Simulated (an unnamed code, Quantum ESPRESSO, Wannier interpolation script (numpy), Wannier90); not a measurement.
# honeycomb GaAs sheet capped with I on both sides in the unnamed code and in Quantum ESPRESSO with Wannier90, part 2 of 2

The same cell of honeycomb GaAs sheet capped with I on both sides goes through two programs. Which numbers are robust?

unnamed code, and Quantum ESPRESSO with Wannier90; PBE, plane waves, spinors with spin–orbit coupling; Wannier interpolation.

So far, spin Hall conductivity: step 7 (sums over the zone) 0.999.

## (8) Self-consistent run, Quantum ESPRESSO

Level of this step: PBE plane-wave DFT on spinors with spin-orbit coupling, PseudoDojo norm-conserving fully relativistic potentials (Quantum ESPRESSO).

The second program starts from the same cell.

The input, scf.in:

```
&control
  calculation = 'scf', prefix = 'w', outdir = './tmp', pseudo_dir = './pseudo'
/
&system
  ibrav = 0, nat = 4, ntyp = 3
  ecutwfc = 71
  occupations = 'smearing', smearing = 'fd', degauss = 0.003675
  nbnd = 55
  noncolin = .true., lspinorb = .true.
/
&electrons
  conv_thr = 1e-09, mixing_beta = 0.7, mixing_mode = 'TF', electron_maxstep = 100
/
CELL_PARAMETERS angstrom
 4.28458242 -0.00000029 0.00000000
 -2.14229096 3.71055736 -0.00000000
 0.00000000 -0.00000000 18.79000000
ATOMIC_SPECIES
 Ga 1.0 Ga.upf
 As 1.0 As.upf
 I 1.0 I.upf
ATOMIC_POSITIONS crystal
 Ga 0.33333333 0.66666667 0.51950387
 As 0.66666667 0.33333333 0.48147453
 I 0.33333333 0.66666667 0.65433048
 I 0.66666667 0.33333333 0.34469110
K_POINTS automatic
 6 6 1 0 0 0
```

Launch:

```sh
> OMP_NUM_THREADS=1 mpirun -n 4 pw.x -nk 4 -in scf.in > scf.out
```

Output:

```text
[excerpt: banner, timings and solver notes left out]
Program PWSCF v.7.5 starts
     bravais-lattice index     =            0
     lattice parameter (alat)  =       8.0967  a.u.
     unit-cell volume          =    2015.9094 (a.u.)^3
     number of atoms/cell      =            4
     number of atomic types    =            3
     number of electrons       =        42.00
     number of Kohn-Sham states=           55
[...]
Called by electrons:
     Called by c_bands:
     Called by *egterg:
     Called by h_psi:
     General routines
     Parallel routines
=------------------------------------------------------------------------------=
   JOB DONE.
=------------------------------------------------------------------------------=
=------------------------------------------------------------------------------=
   JOB DONE.
=------------------------------------------------------------------------------=
[key lines of the parts left out:]
!    total energy              =    -416.85455044 Ry
the Fermi energy is    -0.4781 ev
convergence has been achieved in  24 iterations
```

Read from the output:

| Quantity | Value |
| --- | --- |
| Fermi energy | -0.4781 eV |

The run, held to time reversal, converged; its Fermi energy lies at -0.48 eV on this program's zero.

## (9) States on the Wannier mesh

This interface needs every point of a uniform mesh, without symmetry, and many empty states for the outer window.

The input, nscf.in:

```
&control
  calculation = 'nscf', prefix = 'w', outdir = './tmp', pseudo_dir = './pseudo', verbosity = 'low'
/
&system
  ibrav = 0, nat = 4, ntyp = 3
  ecutwfc = 71
  occupations = 'smearing', smearing = 'fd', degauss = 0.003675
  nbnd = 127
  noncolin = .true., lspinorb = .true.
  nosym = .true., noinv = .true.
/
&electrons
  conv_thr = 1e-09, mixing_beta = 0.7, mixing_mode = 'TF', electron_maxstep = 100, diago_full_acc = .true.
/
CELL_PARAMETERS angstrom
 4.28458242 -0.00000029 0.00000000
 -2.14229096 3.71055736 -0.00000000
 0.00000000 -0.00000000 18.79000000
ATOMIC_SPECIES
 Ga 1.0 Ga.upf
 As 1.0 As.upf
 I 1.0 I.upf
ATOMIC_POSITIONS crystal
 Ga 0.33333333 0.66666667 0.51950387
 As 0.66666667 0.33333333 0.48147453
 I 0.33333333 0.66666667 0.65433048
 I 0.66666667 0.33333333 0.34469110
K_POINTS crystal
16
 0.0000000000 0.0000000000 0.0000000000 0.06250000
 0.0000000000 0.2500000000 0.0000000000 0.06250000
 0.0000000000 0.5000000000 0.0000000000 0.06250000
 ... (the rest of the uniform mesh)
```

Launch:

```sh
> OMP_NUM_THREADS=1 mpirun -n 4 pw.x -nk 4 -in nscf.in > nscf.out
```

Output:

```text
[excerpt: banner, timings and solver notes left out]
[banner, memory and clock lines left out]
     bravais-lattice index     =            0
     lattice parameter (alat)  =       8.0967  a.u.
     unit-cell volume          =    2015.9094 (a.u.)^3
     number of atoms/cell      =            4
     number of atomic types    =            3
     number of electrons       =        42.00
     number of Kohn-Sham states=          127
     kinetic-energy cutoff     =      71.0000  Ry
     charge density cutoff     =     284.0000  Ry
[...]
10.9156  10.9249  11.4088  11.4307  11.6023  11.6200  12.3054  12.3141
    12.5729  12.5934  12.8884  12.9343  12.9814  13.0162  13.4594  13.4995
    13.5834  13.6100  13.7615  13.8211  13.9185  13.9571  14.5276  14.5340
    14.6983  14.7046  14.8176  14.8211  15.1905  15.2006  15.2176  15.2353
    15.5878  15.6193  15.7424  15.7609  15.9745  15.9824  16.6540
     the Fermi energy is    -0.5452 ev
     (compare with:    -0.4781 eV, computed in scf)
     XML data file, pseudopotentials, collected wavefunctions
```

## (10) The interface to Wannier90

Overlaps between neighbouring points give spreads and the position operator; the spin matrices serve the spin current.

The input, pw2wan.in:

```
&inputpp
  outdir = './tmp', prefix = 'w', seedname = 'w'
  write_mmn = .true., write_amn = .true., write_spn = .true., spn_formatted = .true.
/
```

Launch:

```sh
> OMP_NUM_THREADS=1 mpirun -n 4 pw2wannier90.x -in pw2wan.in > pw2wannier90.out
```

Output:

```text
[excerpt: banner, timings and solver notes left out]
[banner, memory and clock lines left out]
     Reading nscf_save data
     ./tmp/w.save/
     IMPORTANT: XC functional enforced from input :
     Exchange-correlation= PBE
                           (   1   4   3   4   0   0   0)
     Any further DFT definition will be discarded
     Please, verify this is what you really want
     Reading collected, re-writing distributed wavefunctions
      Spin CASE ( non-collinear )
  Wannier mode is: standalone
  -----------------
  *** Reading nnkp
  -----------------
[...]
-0.000005    0.577353    2.278263  1  1  1    1.000000
[... cut ...]
  *** Compute  A projections
  Number of local k points =       16
  AMN calculated
  ---------------
  *** Compute  M
  ---------------
  Number of local k points =       16
  MMN calculated
  ------------------
  *** Compute  Spin
  ------------------
  Number of local k points =       16
  SPIN calculated
  *** Orbital terms are not computed
  *** SHC terms are not computed
  ----------------
  *** Write bands
  ----------------
  *** Plot info is not printed
  *** Parity info is not printed
  ------------
  *** Stop pp
  ------------
     Internal routines:
     Internal routines:
```

## (11) Wannier90

The subspace is chosen for smoothness across the zone with the frozen states kept; with no localisation steps the functions are the projections of the trial orbitals on that subspace.

The input, w.win:

```
num_wann = 32
num_bands = 107
exclude_bands = 1-20
dis_win_max = 15.51
dis_froz_max = 2.65
dis_num_iter = 100
dis_conv_tol = 1e-7
dis_mix_ratio = 0.8
num_iter = 0
conv_tol = 1e-6
conv_window = 4
num_print_cycles = 50
guiding_centres = true
spinors = true
spn_formatted = true
write_u_matrices = true
begin projections
f=0.333333,0.666667,0.519504:s;p
f=0.666667,0.333333,0.481475:s;p
f=0.333333,0.666667,0.654330:s;p
f=0.666667,0.333333,0.344691:s;p
end projections
begin unit_cell_cart
ang
 4.28458242 -0.00000029 0.00000000
 -2.14229096 3.71055736 -0.00000000
 0.00000000 -0.00000000 18.79000000
end unit_cell_cart
begin atoms_frac
Ga 0.33333333 0.66666667 0.51950387
As 0.66666667 0.33333333 0.48147453
I 0.33333333 0.66666667 0.65433048
I 0.66666667 0.33333333 0.34469110
end atoms_frac
mp_grid = 4 4 1
begin kpoints
 0.0000000000 0.0000000000 0.0000000000
 0.0000000000 0.2500000000 0.0000000000
 0.0000000000 0.5000000000 0.0000000000
 ... (the rest of the uniform mesh)
end kpoints
```

Launch:

```sh
> OMP_NUM_THREADS=1 mpirun -n 4 wannier90.x w > wannier90.out
```

Output:

```text
[excerpt: banners, tables of k-points and intermediate centres left out]
                                    SYSTEM
                                    ------
                              Lattice Vectors (Ang)
                    a_1     4.284582  -0.000000   0.000000
                    a_2    -2.142291   3.710557  -0.000000
                    a_3     0.000000  -0.000000  18.790000
                   Unit Cell Volume:     298.72696  (Ang^3)
                        Reciprocal-Space Vectors (Ang^-1)
                    b_1     1.466464   0.846663   0.000000
[...]
 All done: wannier90 exiting
```

Numbers from this step:

| Item | Value |
| --- | --- |
| gauge-invariant spread | 41.76 Å² |
| diagonal spread | 0.05859 Å² |
| off-diagonal spread | 20.13 Å² |
| total spread | 61.94 Å² |

Interpolated by postw90 (geninterp) along a path through the zone, the model misses the run's bands near the Fermi energy by 18 meV r.m.s. (103 meV at most).

## (12) Interpolation on dense meshes

The same sums are made on Wannier90's model.

A script takes Wannier90's subspace and gauge as they are, with no iterations of its own, and reads the exact spin matrices. Pairs of states closer than 0.02 eV are damped in the spin and orbital sums (the key broadening serves the optics alone). Meshes are rounded to multiples of the Wannier mesh, and the results are averaged over the point group, which imposes its zeros and equalities. The cell holds 18.8 Å along the normal, vacuum included. Logs give S/cm of that cell; tables and results give the sheet's conductance, and components with a current or field along the normal have no meaning.

The input, berry.in:

```
seed = w
model = wannier90
reduce_mesh = true
fermi_energy = -0.51960
temperature = 100
threads = 4
meshes = 44 44 1  96 96 1  140 140 1
outer_window = -14.05 15.51
frozen_window = -14.05 2.65
broadening = 0.2
plane = -0.5 -0.5 -0.0  1 0 0  0 1 0
plane_points = 61
```

Launch:

```sh
> python berry.py berry.in
```

Output:

```text
Wannier interpolation of Berry-phase quantities

 bands 107, functions 32, k-points 16 (4 4 1), neighbours 8
 states in the outer window: 100 to 106; frozen: 26 to 26
 subspace: Omega_I = 41.7558 A^2 [...]; least singular value of the projections 5.97e-01; [...]; share on the trial orbitals 0.9503
 total spread 61.9408 A^2
   n      centre (A)                     spread (A^2)
   1    0.0000    2.4737    9.7544     2.0353
   2    0.0000    2.4737    9.7544     2.0353
   3    0.0000    2.4737    9.5761     2.3328
   4    0.0000    2.4737    9.5761     2.3328
   5    0.0000    2.6090    9.8313     2.3791
   6    0.0000    2.6090    9.8313     2.3791
[...]
sums are averaged over 12 operations of the point group (6 with time reversal)
 model ready after 1 s

 anomalous Hall conductivity at the Fermi level (S/cm)
   mesh            T = 0: yz          zx          xy    |  T: yz          zx          xy       seconds   points summed
   44   44    1          0.0         0.0         0.0  |         0.0         0.0         0.0       0.7      1936
   96   96    1          0.0         0.0         0.0  |         0.0         0.0         0.0       0.4       976
  140  140    1          0.0         0.0         0.0  |         0.0         0.0         0.0       0.7      1920
 mesh 44 44 1: spin Hall z:xy x:yz y:zx     201.7       2.3     -14.8; orbital     -94.3     -32.9    -102.0; Nernst   0.000   0.000   0.000
 mesh 96 96 1: spin Hall z:xy x:yz y:zx     199.7       2.3     -14.7; orbital     -95.6     -32.9    -101.3; Nernst   0.000   0.000   0.000
 mesh 140 140 1: spin Hall z:xy x:yz y:zx     199.6       2.4     -14.7; orbital     -95.2     -32.9    -101.1; Nernst   0.000   0.000   0.000
 largest part removed by the averaging on the shifted mesh 44 44 1 (noise of model and mesh): ahc 0, shc 1, ohc 3

 at the Fermi level, T = 100 K: states below 21.999, density of states 0.130 /eV a cell
[...]
plasma energies xx yy zz (eV):    0.099    0.099    0.000
[...]
spin Hall conductivity ((hbar/e) S/cm); rows current, columns field
   x       -13.9        0.0        0.0
             0.0       13.9        2.4
             0.0       14.7        0.0
   y         0.0       13.9       -2.4
            13.9        0.0        0.0
           -14.7        0.0        0.0
   z         0.0      199.6        0.0
          -199.6        0.0        0.0
             0.0        0.0        0.0
 orbital (atom-centred) Hall conductivity ((hbar/e) S/cm); rows current, columns field
   x       -12.9        0.0        0.0
             0.0       12.9      -32.9
             0.0      101.1        0.0
   y         0.0       12.9       32.9
            12.9        0.0        0.0
          -101.1        0.0        0.0
   z         0.0      -95.2        0.0
            95.2        0.0        0.0
             0.0        0.0        0.0
 Berry curvature dipole D_ab:   0.0000  -0.0001   0.0000   0.0001   0.0000   0.0000   0.0000   0.0000   0.0000

[...]
curvature map on 61 x 61 points: largest |Omega| x y z (A^2)        7.7        7.9       30.0

 done after 4 s
```

It took 4 s on 4 threads; peak memory 0.17 GiB; 9.1 s of CPU time.

The model follows the run's bands within 1.67 eV of the Fermi energy to 18 meV r.m.s. and 103 meV at worst, inside the 50 and 400 meV that were set as limits.

On the meshes from coarse to fine the spin Hall component z:xy at 100 K reads 0.978, 0.969 and 0.968 (hbar/e) e²/h. The last step changes it by under 1 %, so at the Fermi energy the sum has settled for this model.

## (13) Side by side

Potentials: PAW in the unnamed code, norm-conserving in Quantum ESPRESSO. Cutoffs 420 and 966 eV, self-consistent meshes 6×6×1 and 6×6×1, smearing 0.05 and 0.05 eV.

```csv
quantity,unnamed code,Quantum ESPRESSO
spin Hall conductivity ((hbar/e) e²/h),0.999,0.968
"miss along the path near the Fermi energy, r.m.s. (eV)",0.01174,0.018
```

The runs together. Spin Hall conductivity against shift of the Fermi energy, zero at the neutral filling; values in (hbar/e) e²/h:

```csv
shift of the Fermi energy (eV),unnamed code,Quantum ESPRESSO
-1.50,0.544,0.39
-1.40,0.613,0.602
-1.30,0.598,0.689
-1.20,0.714,0.662
-1.10,0.707,0.797
-1.00,0.627,0.694
-0.90,0.526,0.583
-0.80,0.402,0.47
-0.65,0.18,0.27
-0.55,0.241,0.207
-0.45,0.695,0.331
-0.35,0.597,0.835
-0.25,0.389,0.44
-0.15,0.548,0.372
-0.05,0.998,0.626
0.00,0.999,0.968
0.05,0.999,0.981
0.15,0.702,0.977
0.25,0.275,0.573
0.35,0.077,0.24
0.45,-0.009,0.082
0.55,-0.056,0.011
0.65,-0.107,-0.033
0.80,-0.149,-0.113
0.90,-0.194,-0.157
1.00,-0.125,-0.16
1.10,0.184,0.075
1.20,0.36,0.272
1.30,0.425,0.36
1.40,0.435,0.4
1.50,0.265,0.261
```

## (14) By hand

The log gives 199.6 (ħ/e) × S/cm for a cell 18.79 Å high. A sheet's conductance is that value times the height: 199.6 S/cm × 18.79×10⁻⁸ cm = 3.750×10⁻⁵ S. One quantum is e²/h = 3.874×10⁻⁵ S, so the sheet carries 0.968 (ħ/e) × e²/h, whatever the vacuum.

## (15) What came out

| Item | Value |
| --- | --- |
| spin Hall conductivity, the unnamed code | 0.999 (hbar/e) e²/h |
| spin Hall conductivity, Quantum ESPRESSO | 0.968 (hbar/e) e²/h |
| direct gap between filled and empty bands | open |
| Z₂ index of the sheet | 1 |

**Reading.** The spin Hall conductivities, 0.999 and 0.968, differ by 3.1 % of the larger. The Z₂ index is 1: the filled bands are those of a quantum spin Hall system, with protected edge states across the direct gap. Semilocal functionals can invert narrow gaps falsely. With the Fermi energy in the gap the spin Hall conductance would be exactly 1 in these units if the spin along the normal were conserved; the sum gives 0.999. Mixing of the spin by spin–orbit coupling, thermal occupation across a small gap and the errors of the model all move it. Both models are summed by one script on like meshes, so this tests the states and the Wannier functions, not the sum. The spin operators differ too: projected for the unnamed code, exact for Quantum ESPRESSO. The orbital Hall values in the logs, -0.37 and -0.462, use the same shells but different trial orbitals. Only the intrinsic part is computed; wherever there are carriers, scattering adds side-jump and skew parts of either sign.

[Logs and program files are shortened in this print: banners, set-up blocks, solver, clock and traceback lines can be left out without a mark of their own.]

[Logs are printed without paths, hosts, clocks, repeated set-up lines and the standing remarks that a program may print on its own settings, such as how far it seeks lower states.]

[Hosts, paths, dates, database ids (printed as entryN), source tags and the programs' standing remarks are cut or masked in the printed files.]

[Where a cell is said to come from a database of computed structures, the database is the Materials Project.]

[Lattice constants of own cells that a recipe calls measured were typed without a cited source.]
